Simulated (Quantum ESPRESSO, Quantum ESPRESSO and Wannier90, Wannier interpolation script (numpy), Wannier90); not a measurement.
# 2H MoI2 monolayer: anomalous Hall and Nernst conductivities from Wannier functions

How large a transverse current does the Berry curvature of 2H MoI2 monolayer drive, and how does it follow the filling?

Calculated with Quantum ESPRESSO and Wannier90; PBE with U = 1 eV on Mo, plane waves, spinors with spin–orbit coupling; Wannier interpolation.

### 1. Set-up

The cell holds 3 atoms: 1 Mo and 2 I. Cell: a = 3.733 Å, b = 3.733 Å, c = 16.790 Å, α = 90.0°, β = 90.0°, γ = 120.0°. own sheet built from covalent radii, 13 A of vacuum; start for a relaxation. Vacuum lies along c.

 

### 2. Coarse relaxation

The built sheet is only a guess, so atoms and in-plane cell are relaxed first, cheaply: no spin–orbit coupling and a coarse mesh. The height of the cell is held.

Contents of relax.in:

```
&control
  calculation = 'vc-relax', prefix = 'w', outdir = './tmp', pseudo_dir = './pseudo', forc_conv_thr = 2e-03, etot_conv_thr = 1e-5, nstep = 45
/
&system
  ibrav = 0, nat = 3, ntyp = 2
  ecutwfc = 72
  occupations = 'smearing', smearing = 'fd', degauss = 0.003675
  nspin = 2
  starting_magnetization(1) = 0.214
/
&electrons
  conv_thr = 1e-09, mixing_beta = 0.4, electron_maxstep = 100
/
&ions
/
&cell
  cell_dofree = '2Dxy', press_conv_thr = 2.0
/
CELL_PARAMETERS angstrom
 3.7328200000 0.0000000000 0.0000000000
 -1.8664100000 3.2327170000 0.0000000000
 0.0000000000 0.0000000000 16.7900000000
ATOMIC_SPECIES
 Mo 1.0 Mo.upf
 I 1.0 I.upf
ATOMIC_POSITIONS crystal
 Mo 0.0000000000 0.0000000000 0.5000000000
 I 0.3333333300 0.6666666700 0.6130103000
 I 0.3333333300 0.6666666700 0.3869897000
K_POINTS automatic
 5 5 1 0 0 0
HUBBARD ortho-atomic
 U Mo-4d 1.0
```

On the command line:

```sh
$ OMP_NUM_THREADS=1 mpirun -n 4 pw.x -nk 4 -in relax.in > relax.out
```

The log of the run:

```text
[excerpt: banner, timings and solver notes left out]
Program PWSCF v.7.5 starts
     bravais-lattice index     =            0
     lattice parameter (alat)  =       7.0540  a.u.
     unit-cell volume          =    1367.2629 (a.u.)^3
     number of atoms/cell      =            3
     number of atomic types    =            2
     number of electrons       =        28.00
     number of Kohn-Sham states=           18
[...]
Called by h_psi:
                                        0.00s GPU  (    1645 calls)
     General routines
     Parallel routines
     Hubbard U routines
=------------------------------------------------------------------------------=
   JOB DONE.
=------------------------------------------------------------------------------=
=------------------------------------------------------------------------------=
   JOB DONE.
=------------------------------------------------------------------------------=
[key lines of the parts left out:]
!    total energy              =    -192.15382531 Ry
total magnetization       =     2.00 Bohr mag/cell
the Fermi energy is     1.5828 ev
convergence has been achieved in  16 iterations
```

Wall time 4.2 min (4 MPI ranks of Arm Neoverse V1, shared host).

Over 11 geometries the lattice constant goes from 3.733 to 3.848 Å and the thickness between the outer atoms from 3.79 to 3.59 Å; the total force ends at 0.0016 eV/Å.

### 3. Relaxation

A finer mesh and a tighter force limit finish the relaxation; a new start also renews the basis for the changed cell.

Contents of relax.in:

```
&control
  calculation = 'vc-relax', prefix = 'w', outdir = './tmp', pseudo_dir = './pseudo', forc_conv_thr = 4e-04, etot_conv_thr = 1e-5, nstep = 45
/
&system
  ibrav = 0, nat = 3, ntyp = 2
  ecutwfc = 72
  occupations = 'smearing', smearing = 'fd', degauss = 0.003675
  nspin = 2
  starting_magnetization(1) = 0.214
/
&electrons
  conv_thr = 1e-09, mixing_beta = 0.4, electron_maxstep = 100
/
&ions
/
&cell
  cell_dofree = '2Dxy', press_conv_thr = 0.5
/
CELL_PARAMETERS angstrom
 3.8477883194 0.0000000000 0.0000000000
 -1.9238941597 3.3322824330 0.0000000000
 0.0000000000 0.0000000000 16.7900000000
ATOMIC_SPECIES
 Mo 1.0 Mo.upf
 I 1.0 I.upf
ATOMIC_POSITIONS crystal
 Mo -0.0000000000 -0.0000000000 0.5000000000
 I 0.3333333333 0.6666666667 0.6068864440
 I 0.3333333333 0.6666666667 0.3931135560
K_POINTS automatic
 7 7 1 0 0 0
HUBBARD ortho-atomic
 U Mo-4d 1.0
```

The log of the run:

```text
[excerpt: banner, timings and solver notes left out]
[banner, memory and clock lines left out]
     bravais-lattice index     =            0
     lattice parameter (alat)  =       7.2713  a.u.
     unit-cell volume          =    1452.7814 (a.u.)^3
     number of atoms/cell      =            3
     number of atomic types    =            2
     number of electrons       =        28.00
[...]
total   stress  (Ry/bohr**3)                   (kbar)     P=        0.16
   0.00000247   0.00000000   0.00000000            0.36        0.00        0.00
  -0.00000000   0.00000247   0.00000000           -0.00        0.36        0.00
   0.00000000   0.00000000  -0.00000164            0.00        0.00       -0.24
     XML data file, charge density, pseudopotentials, collected wavefunctions
                                        0.00s GPU  (     508 calls)
     Hubbard U routines
     Hubbard U routines
[key lines of the parts left out:]
!    total energy              =    -192.15399336 Ry
total magnetization       =     2.02 Bohr mag/cell
the Fermi energy is     1.5538 ev
convergence has been achieved in  14 iterations
```

Wall time 68 s (4 MPI ranks); 4.6 min of CPU time.

Over 1 geometries the lattice constant goes from 3.848 to 3.848 Å and the thickness between the outer atoms from 3.59 to 3.59 Å; the total force ends at 0.01 eV/Å.

### 4. Self-consistent run

Without spin–orbit coupling the anomalous Hall conductivity of a collinear magnet vanishes, so the run uses two-component states. It also sets the energy scale for the windows of the Wannier step. With the coupling on, the direction of the moments lowers the symmetry and decides which components may be finite.

Starting order: parallel moments, majority spin along (0.00, 0.00, 1.00).

Contents of scf.in:

```
&control
  calculation = 'scf', prefix = 'w', outdir = './tmp', pseudo_dir = './pseudo'
/
&system
  ibrav = 0, nat = 3, ntyp = 2
  ecutwfc = 68
  occupations = 'smearing', smearing = 'mv', degauss = 0.009996
  nbnd = 39
  noncolin = .true., lspinorb = .true.
  starting_magnetization(1) = 0.214, angle1(1) = 0.0000, angle2(1) = 0.0000
/
&electrons
  conv_thr = 1e-09, mixing_beta = 0.4, mixing_mode = 'plain', electron_maxstep = 100
/
CELL_PARAMETERS angstrom
 3.84778832 0.00000000 0.00000000
 -1.92389416 3.33228243 0.00000000
 0.00000000 0.00000000 16.79000000
ATOMIC_SPECIES
 Mo 1.0 Mo.upf
 I 1.0 I.upf
ATOMIC_POSITIONS crystal
 Mo 0.00000000 0.00000000 0.50000000
 I 0.33333333 0.66666667 0.60688644
 I 0.33333333 0.66666667 0.39311356
K_POINTS automatic
 4 4 1 0 0 0
HUBBARD ortho-atomic
 U Mo-4d 1.0
```

On the command line:

```sh
$ OMP_NUM_THREADS=1 mpirun -n 4 pw.x -nk 4 -in scf.in > scf.out
```

The log of the run:

```text
[excerpt: banner, timings and solver notes left out]
[banner, memory and clock lines left out]
     bravais-lattice index     =            0
     lattice parameter (alat)  =       7.2713  a.u.
     unit-cell volume          =    1452.7814 (a.u.)^3
     number of atoms/cell      =            3
     number of atomic types    =            2
     number of electrons       =        28.00
     number of Kohn-Sham states=           39
     kinetic-energy cutoff     =      68.0000  Ry
     charge density cutoff     =     272.0000  Ry
     scf convergence threshold =      1.0E-09
     mixing beta               =       0.4000
     number of iterations used =            8  plain     mixing
     Exchange-correlation= PBE
                           (   1   4   3   4   0   0   0)
     Noncollinear calculation with spin-orbit
     Hubbard projectors: ortho-atomic
     Hubbard parameters of DFT+U (Dudarev formulation) in eV:
     U(Mo-4d) =  1.0000
     Internal variables: lda_plus_u =T, lda_plus_u_kind = 0
     Internal variables: orbital_resolved =F, hub_pot_fix =F, apply_U = F
     celldm(1)=   7.271266  celldm(2)=   0.000000  celldm(3)=   0.000000
     celldm(4)=   0.000000  celldm(5)=   0.000000  celldm(6)=   0.000000
     crystal axes: (cart. coord. in units of alat)
               a(1) = (   1.000000   0.000000   0.000000 )
               a(2) = (  -0.500000   0.866025   0.000000 )
               a(3) = (   0.000000   0.000000   4.363546 )
     reciprocal axes: (cart. coord. in units 2 pi/alat)
               b(1) = (  1.000000  0.577350 -0.000000 )
               b(2) = (  0.000000  1.154701  0.000000 )
               b(3) = (  0.000000 -0.000000  0.229171 )
     PseudoPot. # 1 for Mo read from file:
     ./pseudo/Mo.upf
     Pseudo is Norm-conserving + core correction, Zval = 14.0
     Generated using ONCVPSP code by D. R. Hamann
     PseudoPot. # 2 for I  read from file:
     ./pseudo/I.upf
     Pseudo is Norm-conserving + core correction, Zval =  7.0
     Generated using ONCVPSP code by D. R. Hamann
     atomic species   valence    mass     pseudopotential
     Mo               14.00     1.00000     Mo( 1.00)
     I                 7.00     1.00000     I ( 1.00)
     12 Sym. Ops. (no inversion) found
   Cartesian axes
     site n.     atom                  positions (alat units)
         1        Mo     tau(   1) = (   0.0000000   0.0000000   2.1817728  )
[... cut ...]
          k = 0.0000 0.2887 0.0000 ( 13777 PWs)   bands (ev):
   -60.0455 -58.8666 -35.6848 -35.1642 -33.4297 -32.7989 -32.7372 -31.9431
   -12.9246 -12.8839 -12.4347 -12.4127  -4.3077  -4.0343  -3.7058  -3.4193
    -2.9347  -2.8210  -2.1266  -2.0403  -1.8439  -1.7286  -1.5061  -1.3127
    -0.6516   0.8495   1.0406   1.1377   1.8622   2.3889   2.5934   2.6041
     2.8871   3.0937   5.0296   5.1927   5.7573   5.7692   5.8301
          k = 0.0000-0.5774 0.0000 ( 13706 PWs)   bands (ev):
   -60.0447 -58.8651 -35.6934 -35.1655 -33.4455 -32.7979 -32.7450 -31.9598
   -12.4611 -12.4150 -12.1301 -12.1026  -4.9629  -4.7723  -4.2204  -4.1702
    -3.5804  -3.3313  -2.4563  -2.1981  -2.0798  -2.0524  -1.4230  -1.4141
    -0.6363   0.6784   0.8472   1.0809   2.6034   2.7316   2.9550   3.1648
     3.2833   3.4755   3.9263   4.3580   5.8949   5.8979   6.2519
          k = 0.2500 0.4330 0.0000 ( 13760 PWs)   bands (ev):
   -60.0443 -58.8653 -35.6918 -35.1664 -33.4492 -32.7971 -32.7470 -31.9562
   -12.4665 -12.4283 -12.1301 -12.1059  -4.5157  -4.1865  -4.0893  -3.8394
    -3.4622  -3.4456  -2.9129  -2.8250  -2.8250  -2.5351  -1.7854  -1.6489
    -0.4574   0.8100   1.1585   1.2315   2.1493   2.5015   2.8387   2.8797
     3.3451   3.5731   4.9732   5.5333   6.0886   6.5196   6.7266
          k =-0.2500 0.4330 0.0000 ( 13760 PWs)   bands (ev):
   -60.0443 -58.8653 -35.6954 -35.1647 -33.4426 -32.7989 -32.7425 -31.9640
   -12.4795 -12.4171 -12.1342 -12.1045  -4.3944  -4.3154  -4.1507  -3.8939
    -3.4411  -3.2520  -2.9887  -2.7871  -2.7194  -2.6565  -1.7780  -1.6629
    -0.5720   0.8032   1.2690   1.3251   2.0705   2.5315   2.8265   2.8985
     3.2110   3.6339   5.0415   5.4769   6.1517   6.4803   6.8306
     the Fermi energy is     1.6440 ev
!    total energy              =    -192.17858719 Ry
     estimated scf accuracy    <          6.3E-10 Ry
     smearing contrib. (-TS)   =       0.00009072 Ry
     internal energy E=F+TS    =    -192.17867791 Ry
     The total energy is F=E-TS. E is the sum of the following terms:
     one-electron contribution =    -633.90684382 Ry
     hartree contribution      =     319.30485971 Ry
     xc contribution           =     -36.57679182 Ry
     ewald contribution        =     158.94209696 Ry
     Hubbard energy            =       0.05800105 Ry
     total magnetization       =    -0.00    -0.00     2.00 Bohr mag/cell
     absolute magnetization    =     2.07 Bohr mag/cell
     convergence has been achieved in  16 iterations
     XML data file, charge density, pseudopotentials, collected wavefunctions
                                        0.00s GPU  (     185 calls)
     Hubbard U routines
Note: The following floating-point exceptions are signalling: IEEE_UNDERFLOW_FLAG
Note: The following floating-point exceptions are signalling: IEEE_UNDERFLOW_FLAG
Note: The following floating-point exceptions are signalling: IEEE_UNDERFLOW_FLAG
Note: The following floating-point exceptions are signalling: IEEE_UNDERFLOW_FLAG
Note: The following floating-point exceptions are signalling: IEEE_UNDERFLOW_FLAG
Note: The following floating-point exceptions are signalling: IEEE_UNDERFLOW_FLAG
Note: The following floating-point exceptions are signalling: IEEE_UNDERFLOW_FLAG
```

It took 87 s on 4 MPI ranks.

Read from the output:

```
Fermi energy           : 1.644 eV
magnetization          : 0, 0, 2 μB
absolute magnetization : 2.07 μB
```

Spin moment in the sphere by atom:

| atom | x (μB) | y (μB) | z (μB) | size |
| --- | --- | --- | --- | --- |
| Mo1 | 0.00 | 0.00 | 1.65 | 1.65 |
| I2 | 0.00 | 0.00 | 0.01 | 0.01 |
| I3 | 0.00 | 0.00 | 0.01 | 0.01 |

The run ends ferromagnetic, in the typed pattern.

### 5. Reference path

A path that lies mostly off the mesh serves as the test of the interpolation.

Contents of bands.in:

```
&control
  calculation = 'bands', prefix = 'w', outdir = './tmp', pseudo_dir = './pseudo', verbosity = 'low'
/
&system
  ibrav = 0, nat = 3, ntyp = 2
  ecutwfc = 68
  occupations = 'smearing', smearing = 'mv', degauss = 0.009996
  nbnd = 39
  noncolin = .true., lspinorb = .true.
  starting_magnetization(1) = 0.214, angle1(1) = 0.0000, angle2(1) = 0.0000
/
&electrons
  conv_thr = 1e-09, mixing_beta = 0.4, mixing_mode = 'plain', electron_maxstep = 100, diago_full_acc = .true.
/
CELL_PARAMETERS angstrom
 3.84778832 0.00000000 0.00000000
 -1.92389416 3.33228243 0.00000000
 0.00000000 0.00000000 16.79000000
ATOMIC_SPECIES
 Mo 1.0 Mo.upf
 I 1.0 I.upf
ATOMIC_POSITIONS crystal
 Mo 0.00000000 0.00000000 0.50000000
 I 0.33333333 0.66666667 0.60688644
 I 0.33333333 0.66666667 0.39311356
K_POINTS crystal_b
4
 0.00000000 0.00000000 0.00000000 10
 0.50000000 0.00000000 0.00000000 10
 0.33333333 0.33333333 0.00000000 10
 0.00000000 0.00000000 0.00000000 10
HUBBARD ortho-atomic
 U Mo-4d 1.0
```

On the command line:

```sh
$ OMP_NUM_THREADS=1 mpirun -n 4 pw.x -nk 4 -in bands.in > bands.out
```

The log of the run:

```text
[excerpt: banner, timings and solver notes left out]
[banner, memory and clock lines left out]
     bravais-lattice index     =            0
     lattice parameter (alat)  =       7.2713  a.u.
     unit-cell volume          =    1452.7814 (a.u.)^3
     number of atoms/cell      =            3
     number of atomic types    =            2
     number of electrons       =        28.00
     number of Kohn-Sham states=           39
     kinetic-energy cutoff     =      68.0000  Ry
     charge density cutoff     =     272.0000  Ry
     Exchange-correlation= PBE
[...]
0.00s GPU  (     576 calls)
     Hubbard U routines
Note: The following floating-point exceptions are signalling: IEEE_UNDERFLOW_FLAG
Note: The following floating-point exceptions are signalling: IEEE_UNDERFLOW_FLAG
Note: The following floating-point exceptions are signalling: IEEE_UNDERFLOW_FLAG
Note: The following floating-point exceptions are signalling: IEEE_UNDERFLOW_FLAG
Note: The following floating-point exceptions are signalling: IEEE_UNDERFLOW_FLAG
Note: The following floating-point exceptions are signalling: IEEE_UNDERFLOW_FLAG
Note: The following floating-point exceptions are signalling: IEEE_UNDERFLOW_FLAG
```

Elapsed: 3.4 min, on 4 MPI ranks.

### 6. States on the Wannier mesh

This interface needs every point of a uniform mesh, without symmetry, and many empty states for the outer window.

Contents of nscf.in:

```
&control
  calculation = 'nscf', prefix = 'w', outdir = './tmp', pseudo_dir = './pseudo', verbosity = 'low'
/
&system
  ibrav = 0, nat = 3, ntyp = 2
  ecutwfc = 68
  occupations = 'smearing', smearing = 'mv', degauss = 0.009996
  nbnd = 102
  noncolin = .true., lspinorb = .true.
  starting_magnetization(1) = 0.214, angle1(1) = 0.0000, angle2(1) = 0.0000
  nosym = .true., noinv = .true.
/
&electrons
  conv_thr = 1e-09, mixing_beta = 0.4, mixing_mode = 'plain', electron_maxstep = 100, diago_full_acc = .true.
/
CELL_PARAMETERS angstrom
 3.84778832 0.00000000 0.00000000
 -1.92389416 3.33228243 0.00000000
 0.00000000 0.00000000 16.79000000
ATOMIC_SPECIES
 Mo 1.0 Mo.upf
 I 1.0 I.upf
ATOMIC_POSITIONS crystal
 Mo 0.00000000 0.00000000 0.50000000
 I 0.33333333 0.66666667 0.60688644
 I 0.33333333 0.66666667 0.39311356
K_POINTS crystal
16
 0.0000000000 0.0000000000 0.0000000000 0.06250000
 0.0000000000 0.2500000000 0.0000000000 0.06250000
 0.0000000000 0.5000000000 0.0000000000 0.06250000
 ... (the rest of the uniform mesh)
HUBBARD ortho-atomic
 U Mo-4d 1.0
```

On the command line:

```sh
$ OMP_NUM_THREADS=1 mpirun -n 4 pw.x -nk 4 -in nscf.in > nscf.out
```

The log of the run:

```text
[excerpt: banner, timings and solver notes left out]
[banner, memory and clock lines left out]
     bravais-lattice index     =            0
     lattice parameter (alat)  =       7.2713  a.u.
     unit-cell volume          =    1452.7814 (a.u.)^3
     number of atoms/cell      =            3
     number of atomic types    =            2
     number of electrons       =        28.00
     number of Kohn-Sham states=          102
     kinetic-energy cutoff     =      68.0000  Ry
     charge density cutoff     =     272.0000  Ry
[...]
Hubbard U routines
Note: The following floating-point exceptions are signalling: IEEE_UNDERFLOW_FLAG
Note: The following floating-point exceptions are signalling: IEEE_UNDERFLOW_FLAG
Note: The following floating-point exceptions are signalling: IEEE_UNDERFLOW_FLAG
Note: The following floating-point exceptions are signalling: IEEE_UNDERFLOW_FLAG
Note: The following floating-point exceptions are signalling: IEEE_UNDERFLOW_FLAG
Note: The following floating-point exceptions are signalling: IEEE_UNDERFLOW_FLAG
Note: The following floating-point exceptions are signalling: IEEE_UNDERFLOW_FLAG
[key lines of the parts left out:]
the Fermi energy is     1.6442 ev
```

The job ended after 5.5 min (4 MPI ranks).

### 7. Overlaps, projections and spin matrices

Overlaps between neighbouring points give spreads and the position operator; the spin matrices serve the spin current.

Contents of pw2wan.in:

```
&inputpp
  outdir = './tmp', prefix = 'w', seedname = 'w'
  write_mmn = .true., write_amn = .true., write_spn = .true., spn_formatted = .true.
/
```

On the command line:

```sh
$ OMP_NUM_THREADS=1 mpirun -n 4 pw2wannier90.x -in pw2wan.in > pw2wannier90.out
```

The log of the run:

```text
[excerpt: banner, timings and solver notes left out]
[banner, memory and clock lines left out]
     Reading nscf_save data
     ./tmp/w.save/
     IMPORTANT: XC functional enforced from input :
     Exchange-correlation= PBE
                           (   1   4   3   4   0   0   0)
     Any further DFT definition will be discarded
     Please, verify this is what you really want
     Reading collected, re-writing distributed wavefunctions
      Spin CASE ( non-collinear )
  Wannier mode is: standalone
  -----------------
  *** Reading nnkp
  -----------------
[...]
0.000000    0.000000    2.181773  2  1  1    1.000000
[... cut ...]
  *** Compute  A projections
  Number of local k points =       16
  AMN calculated
  ---------------
  *** Compute  M
  ---------------
  Number of local k points =       16
  MMN calculated
  ------------------
  *** Compute  Spin
  ------------------
  Number of local k points =       16
  SPIN calculated
  *** Orbital terms are not computed
  *** SHC terms are not computed
  ----------------
  *** Write bands
  ----------------
  *** Plot info is not printed
  *** Parity info is not printed
  ------------
  *** Stop pp
  ------------
     Internal routines:
     Internal routines:
```

It took 41 s on 4 MPI ranks; 2.8 min of CPU time.

[end of part 1 of 2]

[Logs and program files are shortened in this print: banners, set-up blocks, solver, clock and traceback lines can be left out without a mark of their own.]

[Logs are printed without paths, hosts, clocks, repeated set-up lines and the standing remarks that a program may print on its own settings, such as how far it seeks lower states.]

[Hosts, paths, dates, database ids (printed as entryN), source tags and the programs' standing remarks are cut or masked in the printed files.]

[Where a cell is said to come from a database of computed structures, the database is the Materials Project.]

[Lattice constants of own cells that a recipe calls measured were typed without a cited source.]
